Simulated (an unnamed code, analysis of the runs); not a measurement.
# Scatterers in a linear Cu chain, part 5 of 5

Which defect blocks the current most, and in which spin?

unnamed code; DFT PBEsol, plane waves, PAW; relaxation of a chain's period (the session's first sound run).

So far, conductance of the junction (G₀): step 5 (the open system, 13 atoms, spin collinear) 0.702; step 8 (transmission between the leads, 13 atoms, spin none) 0.983.

### Step 10. Relaxation of the scattering region, 14 atoms, spin collinear

This step: DFT PBEsol, plane waves, PAW; relaxation of a junction in a chain, ends held (unnamed code).

System of this step: linear Cu chain, N set into the chain. The cell holds 14 atoms: 13 Cu and 1 N. Cell: a = 7.500 Å, b = 7.500 Å, c = 30.721 Å, α = 90.0°, β = 90.0°, γ = 90.0°. Regions: held atoms, 7 atoms (7 Cu); free atoms, 7 atoms (6 Cu and 1 N). Vacuum lies along a and b. The structure's axis is c.

7 atoms at the defect are free to relax, while 7 stay where the perfect chain has them, so that the ends still repeat as a lead.

File input.yaml:

```yaml
crystal:
  lattice:
    - [7.5, 0.0, 0.0]
    - [0.0, 7.5, 0.0]
    - [0.0, 0.0, 30.7205990335]
  atoms:
    - { symbol: Cu, position: [0.5, 0.5, 0.0] }
    - { symbol: Cu, position: [0.5, 0.5, 0.073413029] }
    - { symbol: Cu, position: [0.5, 0.5, 0.146826058] }
    - { symbol: Cu, position: [0.5, 0.5, 0.220239088] }
    - { symbol: Cu, position: [0.5, 0.5, 0.293652117] }
    - { symbol: Cu, position: [0.5, 0.5, 0.367065146] }
    - { symbol: Cu, position: [0.5, 0.5, 0.440478175] }
    - { symbol: Cu, position: [0.5, 0.5, 0.559521825] }
    - { symbol: Cu, position: [0.5, 0.5, 0.632934854] }
    - { symbol: Cu, position: [0.5, 0.5, 0.706347883] }
    - { symbol: Cu, position: [0.5, 0.5, 0.779760912] }
    - { symbol: Cu, position: [0.5, 0.5, 0.853173942] }
    - { symbol: Cu, position: [0.5, 0.5, 0.926586971] }
    - { symbol: "N", position: [0.5, 0.5, 0.503253644], spin: 0.3 }
magnetization:
  spin_polarized: true
kpoints:
  mp_grid: { grid: [1, 1, 2] }
scf:
  occupations: { method: fermi_dirac, width: 0.05 }
hamiltonian:
  xc: pbesol
relax:
  constraints: [{ sites: [0, 1, 2, 3, 10, 11, 12] }]
  f_tol: 0.03
  max_steps: 40
```

The run is started by

```bash
$ dft run input.yaml --threads 4 --pin off --max-ram 8192MiB --backend cpu --events-out ev --progress --plain --runs-dir out
```

Numbers of over 12 decimals in the logs are rounded to 6 here.

The program printed:

```text
[...]
Crystal: 14 atoms, lattice volume = 1728.034 Å³
Basis set: ecut = 420 eV, 33815 PW (Γ), exchange–correlation on 108×108×432 points (8 copies of the dense FFT grid, shifted against one another)
Bands: 152, of which v1, the nominal top of the filled ones, is band 126 counted from 1 (125 counted from 0)
Symmetry: 8 space group operations
[...]
k-points: 2
[...]
Starting moments: Σ|m| = 0.3 μB on 1 of 14 sites
[...]
SCF iter   1: F=—  HF=-86007.807941 eV  |F-HF|=—  |Δ(HF+E_count)|=         —  Δρ=3.78e-2 (↑3.57e-2 ↓3.78e-2)  dr2=7.28e1  dr2_m=4.40e-2  M=0.164 μB ∫|m|=0.258 μB  β_m=0.30  ethr=3.10e-3  ⟨swp⟩=8.0  Hψ=2636  notcnv=0
[...]
SCF iter  22: F=-85999.542699 eV  HF=-85999.542704 eV  |F-HF|=4.66e-6  |Δ(HF+E_count)|=   1.75e-6  Δρ=1.12e-5 (↑1.10e-5 ↓1.12e-5)  dr2=6.55e-6  dr2_m=7.83e-7  M=1.746 μB ∫|m|=2.559 μB  ethr=8.93e-9  ⟨swp⟩=3.0  Hψ=1419  notcnv=0
SCF 1 converged in 22 iterations: F = -85999.542699 eV  dr2 = 6.55e-6
[...]
relax step   1: F+E_penalty+E_count = -85999.54269897 eV  Δ(F+E_penalty+E_count) = +0.000e0 eV  max|allowed force component| = 2.326e0 eV/Å  Δτ_max = 0.0000 Å  (22 SCF iters, dr2 threshold 2.25e-5 eV, accepted)
[...]
SCF iter  13: F=-85999.711409 eV  HF=-85999.711415 eV  |F-HF|=6.26e-6  |Δ(HF+E_count)|=   3.57e-7  Δρ=1.85e-5 (↑1.83e-5 ↓1.85e-5)  dr2=1.61e-5  dr2_m=3.22e-6  M=1.745 μB ∫|m|=2.551 μB  ethr=3.97e-8  ⟨swp⟩=1.5  Hψ=1173  notcnv=0
SCF 2 converged in 13 iterations: F = -85999.711409 eV  dr2 = 1.61e-5
relax step   2: F+E_penalty+E_count = -85999.71140921 eV  Δ(F+E_penalty+E_count) = -1.687e-1 eV  max|allowed force component| = 1.795e0 eV/Å  Δτ_max = 0.0433 Å  (13 SCF iters, dr2 threshold 1.00e-4 eV, accepted)
SCF iter   1: F=—  HF=-85999.857079 eV  |F-HF|=—  |Δ(HF+E_count)|=         —  Δρ=4.61e-3 (↑1.97e-3 ↓4.61e-3)  dr2=6.37e-1  dr2_m=6.76e-2  M=1.750 μB ∫|m|=2.477 μB  β_m=0.30  ethr=1.42e-3  ⟨swp⟩=4.5  Hψ=1283  notcnv=0  defer=63
[...]
SCF iter  11: F=-85999.839231 eV  HF=-85999.839287 eV  |F-HF|=5.59e-5  |Δ(HF+E_count)|=   8.36e-6  Δρ=3.09e-5 (↑3.09e-5 ↓2.43e-5)  dr2=7.15e-5  dr2_m=2.74e-6  M=1.749 μB ∫|m|=2.529 μB  ethr=3.97e-8  ⟨swp⟩=2.0  Hψ=1613  notcnv=0
SCF 3 converged in 11 iterations: F = -85999.839231 eV  dr2 = 7.15e-5
[...]
relax step   3: F+E_penalty+E_count = -85999.83923091 eV  Δ(F+E_penalty+E_count) = -1.278e-1 eV  max|allowed force component| = 1.727e-2 eV/Å  Δτ_max = 0.0671 Å  (11 SCF iters, dr2 threshold 1.00e-4 eV, accepted)
[...]
SCF iter  19: F=-85999.839302 eV  HF=-85999.839302 eV  |F-HF|=1.93e-8  |Δ(HF+E_count)|=   1.17e-7  Δρ=8.13e-7 (↑8.13e-7 ↓5.97e-7)  dr2=2.94e-8  dr2_m=3.67e-9  M=1.753 μB ∫|m|=2.526 μB  ethr=5.60e-12  ⟨swp⟩=1.0  Hψ=1471  notcnv=0
SCF 4 converged in 19 iterations: F = -85999.839302 eV  dr2 = 2.94e-8
relax step   4: F+E_penalty+E_count = -85999.83930153 eV  Δ(F+E_penalty+E_count) = -7.061e-5 eV  max|allowed force component| = 1.874e-2 eV/Å  Δτ_max = 0.0000 Å  (19 SCF iters, accepted)
SCF converged after 19 iterations
Magnetization: 1.7533 μB (126.8766 up, 125.1234 down)
Absolute magnetization: 2.5380 μB (∫|ρ↑−ρ↓|, with the PAW one-centre terms)
[...]
Per-site moments (μB) at R_I (Å): [(-0.039414, 0.930308), (-0.041335, 0.930308), (-0.039503, 0.930308), (-0.037509, 0.930308), (-0.022102, 0.940571), (0.039225, 0.945615), (0.279244, 0.711043), (0.278842, 0.711442), (0.039083, 0.945527), (-0.022118, 0.940519), (-0.037527, 0.930308), (-0.039505, 0.930308), (-0.041335, 0.930308), (0.809210, 0.711043)]
Free energy (F): -85999.839302 eV
[...]
Internal energy: -85999.675354 eV  (E = F + TS)
E sigma→0 (E₀):  -85999.757328 eV
Entropy (-TS):   -0.163948 eV (-11.711 meV/atom)
Fermi energy:    -3.389962 eV
[...]
--- Forces (eV/Å), atoms counted from 1 ---
  atom   1  Cu    -0.00000000     0.00000000     0.00000420
  atom   2  Cu    -0.00000000     0.00000000     0.01176521
  atom   3  Cu    -0.00000000     0.00000000    -0.02481321
  atom   4  Cu     0.00000000     0.00000000     0.17471042
  atom   5  Cu     0.00000000     0.00000000    -0.00384761
  atom   6  Cu     0.00000000     0.00000000     0.00515331
  atom   7  Cu    -0.00000000     0.00000000    -0.00446578
  atom   8  Cu     0.00000000     0.00000000    -0.01540136
  atom   9  Cu    -0.00000000     0.00000000    -0.00946335
  atom  10  Cu     0.00000000     0.00000000     0.00835884
  atom  11  Cu    -0.00000000     0.00000000    -0.17382835
  atom  12  Cu    -0.00000000     0.00000000     0.02483554
  atom  13  Cu     0.00000000     0.00000000    -0.01177571
  atom  14  N     -0.00000000     0.00000000     0.01874013
  max |Σ_I F_I| component: 2.77e-5 eV/Å
--- Relaxed structure (4 steps of the walk, 4 accepted, 0 SCFs on fresh bases) ---
  F+E_penalty+E_count = -85999.83930153 eV   max|allowed force component| = 1.874e-2 eV/Å
  atoms:
    - { symbol: Cu, position: [0.5, 0.5, 0.0] }
    - { symbol: Cu, position: [0.5, 0.5, 0.073413029] }
    - { symbol: Cu, position: [0.5, 0.5, 0.146826058] }
    - { symbol: Cu, position: [0.5, 0.5, 0.220239] }
    - { symbol: Cu, position: [0.5, 0.5, 0.294462] }
    - { symbol: Cu, position: [0.5, 0.5, 0.369277] }
    - { symbol: Cu, position: [0.5, 0.5, 0.443898] }
    - { symbol: Cu, position: [0.5, 0.5, 0.556150] }
    - { symbol: Cu, position: [0.5, 0.5, 0.630764] }
    - { symbol: Cu, position: [0.5, 0.5, 0.705542] }
    - { symbol: Cu, position: [0.5, 0.5, 0.779761] }
    - { symbol: Cu, position: [0.5, 0.5, 0.853173942] }
    - { symbol: Cu, position: [0.5, 0.5, 0.926587] }
    - { symbol: N, position: [0.5, 0.5, 0.500008] }
```

Elapsed: 72 s, on 4 threads of Intel Xeon Platinum 8375C at 2.90GHz (Ice Lake), shared host; peak memory 4.1 GiB.

Step by step:

```csv
step,energy less that of the first step (eV),largest force component (eV/Å)
1,0.0000,2.3258
2,-0.1687,1.7948
3,-0.2965,0.0173
4,-0.2966,0.0187
```

Forces are held to the 8 operations that the run works with; a distortion that breaks them can't arise in this run.

The atoms that moved most (Å):

```
atom     dx     dy      dz  length
 Cu7  0.000  0.000   0.105   0.105
 Cu8  0.000  0.000  -0.104   0.104
 N14  0.000  0.000  -0.100   0.100
 Cu6  0.000  0.000   0.068   0.068
 Cu9  0.000  0.000  -0.067   0.067
 Cu5  0.000  0.000   0.025   0.025
Cu10  0.000  0.000  -0.025   0.025
```

This step gave:

```
energy at zero smearing : -85999.7573 eV
total moment            : 1.753 μB
absolute moment         : 2.538 μB
```

Site moment by atom:

```
atom  site moment (μB)
 Cu1            -0.039
 Cu2            -0.041
 Cu3            -0.040
 Cu4            -0.038
 Cu5            -0.022
 Cu6             0.039
 Cu7             0.279
 Cu8             0.279
 Cu9             0.039
Cu10            -0.022
Cu11            -0.038
Cu12            -0.040
Cu13            -0.041
 N14             0.809
```

The largest force component on a free atom ends at 0.019 eV/Å, under the limit of 0.03. N ends nearest to Cu at 1.72 Å and Cu at 1.72 Å; its sphere holds +0.81 μB.

### Step 11. The open system, 14 atoms, spin collinear

This step: DFT PBEsol, plane waves, PAW; transmission of a junction in a chain (unnamed code).

The transmission is computed for this geometry, now with spin, unlike the transmission run before, since moments are present or seeded here.

File input.yaml:

```yaml
crystal:
  lattice:
    - [7.5, 0.0, 0.0]
    - [0.0, 7.5, 0.0]
    - [0.0, 0.0, 30.7205990335]
  atoms:
    - { symbol: Cu, position: [0.5, 0.5, 0.0] }
    - { symbol: Cu, position: [0.5, 0.5, 0.073413029] }
    - { symbol: Cu, position: [0.5, 0.5, 0.146826058] }
    - { symbol: Cu, position: [0.5, 0.5, 0.220239088] }
    - { symbol: Cu, position: [0.5, 0.5, 0.2944620073] }
    - { symbol: Cu, position: [0.5, 0.5, 0.3692769085] }
    - { symbol: Cu, position: [0.5, 0.5, 0.443897822], spin: 0.28 }
    - { symbol: Cu, position: [0.5, 0.5, 0.5561498308], spin: 0.28 }
    - { symbol: Cu, position: [0.5, 0.5, 0.6307638283] }
    - { symbol: Cu, position: [0.5, 0.5, 0.7055421023] }
    - { symbol: Cu, position: [0.5, 0.5, 0.779760912] }
    - { symbol: Cu, position: [0.5, 0.5, 0.853173942] }
    - { symbol: Cu, position: [0.5, 0.5, 0.926586971] }
    - { symbol: "N", position: [0.5, 0.5, 0.5000080554], spin: 0.81 }
magnetization:
  spin_polarized: true
kpoints:
  mp_grid: { grid: [1, 1, 4] }
scf:
  occupations: { method: fermi_dirac, width: 0.05 }
hamiltonian:
  xc: pbesol
output:
  transmission:
    e_range: [-2, 2]
    de: 0.035
    kmesh: [1, 1]
    reduced_basis: true
    leads: [[12, 0]]
  dos: { projected: true, e_range: [-4, 3] }
  write_potential: true
  write_density: true
  volumetric_format: npy
```

The program printed:

```text
Warning: at least one further symmetry operation maps every atom of the structure, as the run holds it, onto an atom to within 3.33e-5 (fractional), and is not used: no operation is sought that the atoms, as the run holds them, miss by more than 2.00e-5, twice crystal.symmetry.tolerance (1.0e-5). The run uses 8 unitary operations. The run imposes no operation that its atoms and lattice do not hold. Figures that only  [...]
[...]
Crystal: 14 atoms, lattice volume = 1728.034 Å³
Basis set: ecut = 420 eV, 33815 PW (Γ)
Bands: 153, of which v1, the nominal top of the filled ones, is band 126 counted from 1 (125 counted from 0)
Symmetry: 8 space group operations
[...]
k-points: 3 of 4 (time reversal used)
[...]
Starting moments: Σ|m| = 1.37 μB on 3 of 14 sites
[...]
SCF iter   1: F=—  HF=-86008.192001 eV  |F-HF|=—  |Δ(HF+E_count)|=         —  Δρ=3.96e-2 (↑3.48e-2 ↓3.96e-2)  dr2=6.99e1  dr2_m=2.81e-1  M=0.970 μB ∫|m|=1.338 μB  β_m=0.30  ethr=3.10e-3  ⟨swp⟩=8.0  Hψ=3992  notcnv=0  defer=1
[...]
SCF iter  29: F=-85999.835313 eV  HF=-85999.835313 eV  |F-HF|=2.22e-8  |Δ(HF+E_count)|=   6.04e-9  Δρ=1.06e-6 (↑1.03e-6 ↓1.06e-6)  dr2=7.08e-8  dr2_m=1.28e-9  M=1.958 μB ∫|m|=2.501 μB  ethr=3.97e-11  ⟨swp⟩=2.0  Hψ=2431  notcnv=0
SCF 1 converged in 29 iterations: F = -85999.835313 eV  dr2 = 7.08e-8
[...]
transmission: 78 of 468 steps passed
transmission: 117 of 468 steps passed
[...]
transmission: 468 of 468 steps passed
[...]
SCF converged after 29 iterations
Magnetization: 1.9581 μB (126.9790 up, 125.0210 down)
Absolute magnetization: 2.5120 μB (∫|ρ↑−ρ↓|, with the PAW one-centre terms)
[...]
Per-site moments (μB) at R_I (Å): [(-0.024939, 0.930308), (-0.028153, 0.930308), (-0.025624, 0.930308), (-0.025319, 0.930308), (-0.013642, 0.940571), (0.047583, 0.945615), (0.283363, 0.711043), (0.282962, 0.711442), (0.047448, 0.945527), (-0.013663, 0.940519), (-0.025351, 0.930308), (-0.025641, 0.930308), (-0.028161, 0.930308), (0.815457, 0.711043)]
Free energy (F): -85999.835313 eV
[...]
Internal energy: -85999.672575 eV  (E = F + TS)
E sigma→0 (E₀):  -85999.753944 eV
Entropy (-TS):   -0.162738 eV (-11.624 meV/atom)
Fermi energy:    -3.371837 eV
[...]
--- Band table (eV; the first three rows and the last of 6) ---
  k-point 0 ↑: bands = [... 122 lower, -3.5214, -3.5153, -3.5153, -3.4627, -3.4627, -3.4619, -2.7376, -2.2662, ... 23 higher]
  k-point 1 ↑: bands = [... 122 lower, -3.5436, -3.5436, -3.5207, -3.4510, -3.4510, -3.3557, -2.8474, -2.1483, ... 23 higher]
  k-point 2 ↑: bands = [... 122 lower, -3.5860, -3.5860, -3.5205, -3.4434, -3.4434, -3.2575, -2.9605, -2.0328, ... 23 higher]
  k-point 2 ↓: bands = [... 122 lower, -3.5374, -3.5058, -3.5058, -3.1434, -2.9207, -2.4625, -2.4625, -1.9378, ... 23 higher]
--- Transmission ---
  basis      : 497 plane waves across, 39 finite elements along
  points     : 1, standing for a mesh of 1 x 1
[...]
filled         : 55.0 meV over the level at which it is neutral
    channels       : 1.000000e0 up, 1.000000e0 down
[...]
junction   : crystal 0 to crystal 0, 0.43 to 28.89 Å
    transmission   : 5.385973e-1 up, 8.304184e-1 down
[...]
conductance    : 9.8221e13 S/m² at 300 K (1.0023e14 on every other energy)
[...]
resistance     : 2.6477e-3 Ω µm² beyond half of each lead's own
```

Wall time 1.9 min (4 threads); peak memory 4.6 GiB; 7 min of CPU time.

This step gave:

- energy at zero smearing: -85999.7539 eV
- total moment: 1.958 μB
- absolute moment: 2.512 μB
- transmission at the energy nearest the Fermi level, spin up: 0.5386
- transmission at the energy nearest the Fermi level, spin down: 0.8304
- step of the lead's Hamiltonian: 19 meV
- conductance of the junction: 0.7131 G₀

The transmission by energy, zero at the Fermi level:

```csv
energy (eV),spin up,spin down
-2.000,0.894,0.838
-1.825,0.460,1.00
-1.790,0.385,0.981
-1.615,0.762,0.692
-1.545,1.00,0.664
-1.405,0.745,0.468
-1.195,0.743,0.213
-0.985,2.24,1.36
-0.915,2.40,1.43
-0.845,2.30,1.48
-0.810,2.20,1.48
-0.600,1.81,1.08
-0.390,2.43,0.985
-0.320,2.73,0.992
-0.215,2.10,0.986
-0.075,1.88,0.871
-0.005,0.539,0.830
0.205,0.391,0.678
0.415,0.313,0.543
0.590,0.276,0.460
0.800,0.247,0.390
1.010,0.227,0.341
1.185,0.212,0.312
1.395,0.198,0.285
1.605,0.184,0.263
1.815,0.172,0.244
```

Open channels of the lead against energy, zero at the Fermi level:

```csv
energy (eV),spin up,spin down
-2.000,1,1
-1.790,3,3
-1.615,3,3
-1.405,3,3
-1.195,3,3
-0.985,4,4
-0.810,6,6
-0.600,6,6
-0.390,4,4
-0.215,4,4
-0.005,1,1
0.205,1,1
0.415,1,1
0.590,1,1
0.800,1,1
1.010,1,1
1.185,1,1
1.395,1,1
1.605,1,1
1.815,1,1
```

Projected DOS an atom over height of the atomic layer and energy from the Fermi level. Layers: Cu Cu Cu Cu Cu Cu Cu N Cu Cu Cu Cu Cu Cu (hydrogen named only where alone); broadened by a Gaussian of 0.15 eV, since few k-points sample the long cell.

Ten even steps from '0' (0.0 states/eV) to '9' (11.6 states/eV), each cell a mean:
```
00000000000000
00000001000000
00000002000000
00000000000000
00000000000000
10100000000010
22332101012332
44475401045744
78788900098878
77858710178587
43333410143333
22212230322122
22223270723222
22211050501122
00000020200000
00000020200000
00000020200000
00000010100000
00000000000000
00000000000000
00000001000000
00000011100000
```
Columns: height of the atomic layer (Å) from 0 to 28.5 (not evenly spaced); rows upwards: energy from the Fermi level (eV) from -3.98 to 1.47.

The conductance is 0.713 G₀, with 1 spin-up and 1 spin-down channels open in the lead. The lead's Hamiltonian steps by 19.0 meV, which the program lets pass, though it counts in the error estimate. The largest term of the program's error estimate is 26 %.

### Step 12. Landauer integrals, 14 atoms

This step: Landauer integrals over the computed T(E), interpolated linearly between its energies (analysis of the runs above).

This step gave:

* conductance at 300 K, interpolated from T(E): 0.7399 G₀
* thermopower at 300 K: 28.41 μV/K
* Lorenz number over L0: 1.138
* spin polarisation of the transmission: -21.51 %

T(E) held rigid; rough near sharp steps of T(E). Table of conductance at 300 K by shift of the leads' level:

```csv
shift of the leads' level (eV),conductance at 300 K (G₀)
-1.65,0.672
-1.55,0.794
-1.40,0.604
-1.30,0.466
-1.20,0.511
-1.10,0.967
-0.95,1.83
-0.85,1.87
-0.75,1.70
-0.65,1.51
-0.50,1.50
-0.40,1.68
-0.30,1.79
-0.15,1.30
-0.05,0.956
0.05,0.652
0.15,0.572
0.30,0.482
0.40,0.435
0.50,0.397
0.65,0.353
0.75,0.329
0.85,0.310
0.95,0.293
1.10,0.272
1.20,0.261
1.30,0.250
1.40,0.241
1.55,0.228
1.65,0.220
```

T(E) held rigid; rough near sharp steps of T(E). The thermopower at 300 K by shift of the leads' level:

shift of the leads' level (eV), thermopower at 300 K (μV/K) and a bar from the least value:
```
     -1.6      -12.3 ########
     -1.4       22.6 ###########################
     -1.2      -28.0 
     -1.0      -19.7 ####
     -0.8        6.9 ###################
     -0.6        2.5 ################
     -0.4       -8.4 ##########
     -0.2       19.3 #########################
      0.0       28.4 ##############################
      0.2        8.5 ###################
      0.4        7.1 ###################
      0.6        5.7 ##################
      0.8        4.5 #################
      1.0        3.7 #################
      1.2        3.1 #################
      1.4        2.7 ################
      1.6        2.6 ################
```

The two levels move by half the bias each and T(E) is held rigid. The current from the zero-bias T(E) by bias:

| bias (V) | current from the zero-bias T(E) (μA) |
| --- | --- |
| 0.000 | 0 |
| 0.100 | 5.91 |
| 0.200 | 12.5 |
| 0.300 | 19.6 |
| 0.400 | 27.1 |
| 0.500 | 35.2 |
| 0.600 | 43.9 |
| 0.700 | 52.7 |
| 0.800 | 61.1 |
| 0.900 | 69.1 |
| 1.000 | 76.6 |
| 1.100 | 83.8 |
| 1.200 | 90.9 |
| 1.300 | 98.1 |
| 1.400 | 105 |
| 1.500 | 113 |
| 1.600 | 121 |
| 1.700 | 130 |
| 1.800 | 138 |
| 1.900 | 146 |
| 2.000 | 154 |

The thermopower is 28.4 μV/K. The Lorenz ratio is 1.14, where the Wiedemann-Franz law gives 1. Moving the level by up to 0.1 eV either way gives 10.0 to 36 μV/K.

### Step 13. Summary of results

```json
{
  "conductance of the perfect wire": "1.11 G₀",
  "conductance, two Cu replaced by Cr, 2 periods apart": "0.702 G₀",
  "thermopower, two Cu replaced by Cr, 2 periods apart": "17.4 μV/K",
  "spin polarisation of T at the Fermi level, two Cu replaced by Cr, 2 periods apart": "46.6 %",
  "conductance, one Cu replaced by Tl": "0.983 G₀",
  "thermopower, one Cu replaced by Tl": "0.386 μV/K",
  "conductance, N set into the chain": "0.713 G₀",
  "thermopower, N set into the chain": "28.4 μV/K",
  "spin polarisation of T at the Fermi level, N set into the chain": "-21.5 %"
}
```

In words: The lowest conductance comes with two Cu replaced by Cr, 2 periods apart (0.702 G₀) and the highest with one Cu replaced by Tl (0.983 G₀). With two Cu replaced by Cr, 2 periods apart, 54 % of the conductance of that run's own lead (1.30 G₀) is left, but 63 % of the perfect wire's own run (1.11 G₀): the two leads differ, so the share is not well defined. With one Cu replaced by Tl, 89 % of the conductance of that run's own lead (1.11 G₀) is left, so it scatters little at the Fermi level. With N set into the chain, 66 % of the conductance of that run's own lead (1.08 G₀) is left. A plain interpolation of the computed T(E) gives 0.740 G₀ for that run; the program's 0.713 G₀ comes from its own average, which also places band edges between the computed energies. Transport is coherent and elastic here: the atoms are frozen, so scattering by vibrations plays no part. In 1 junction run the lead taken from the cell conducts 1.30 G₀ against 1.11 G₀ for the perfect chain's own run, a sign of another magnetic state or a shifted level there. Spin-orbit coupling is left out, which matters for the bands of heavy atoms. No search over magnetic orders was made; another may lie lower. In 1 run the program finds the step of the lead's Hamiltonian too large, so longer leads may change the transmission. One term of the program's error estimate for a conductance, of a junction or of the perfect wire, reaches 40 % in this session. A cell with an odd number of electrons ran without spin; a level of the scatterer near the Fermi level could split if spin were allowed. Conductances of a perfect chain off the multiples of half a G0 come from band edges within the thermal window; the square box also splits pairs of bands that an isolated chain keeps degenerate, which moves such edges. The lead's cell of one atom keeps the chain straight and evenly spaced; a zigzag or dimerised form may lie lower.

[Logs are printed without paths, hosts, clocks, repeated set-up lines and the standing remarks that a program may print on its own settings, such as how far it seeks lower states.]

[Hosts, paths, dates, database ids (printed as entryN), source tags and the programs' standing remarks are cut or masked in the printed files.]
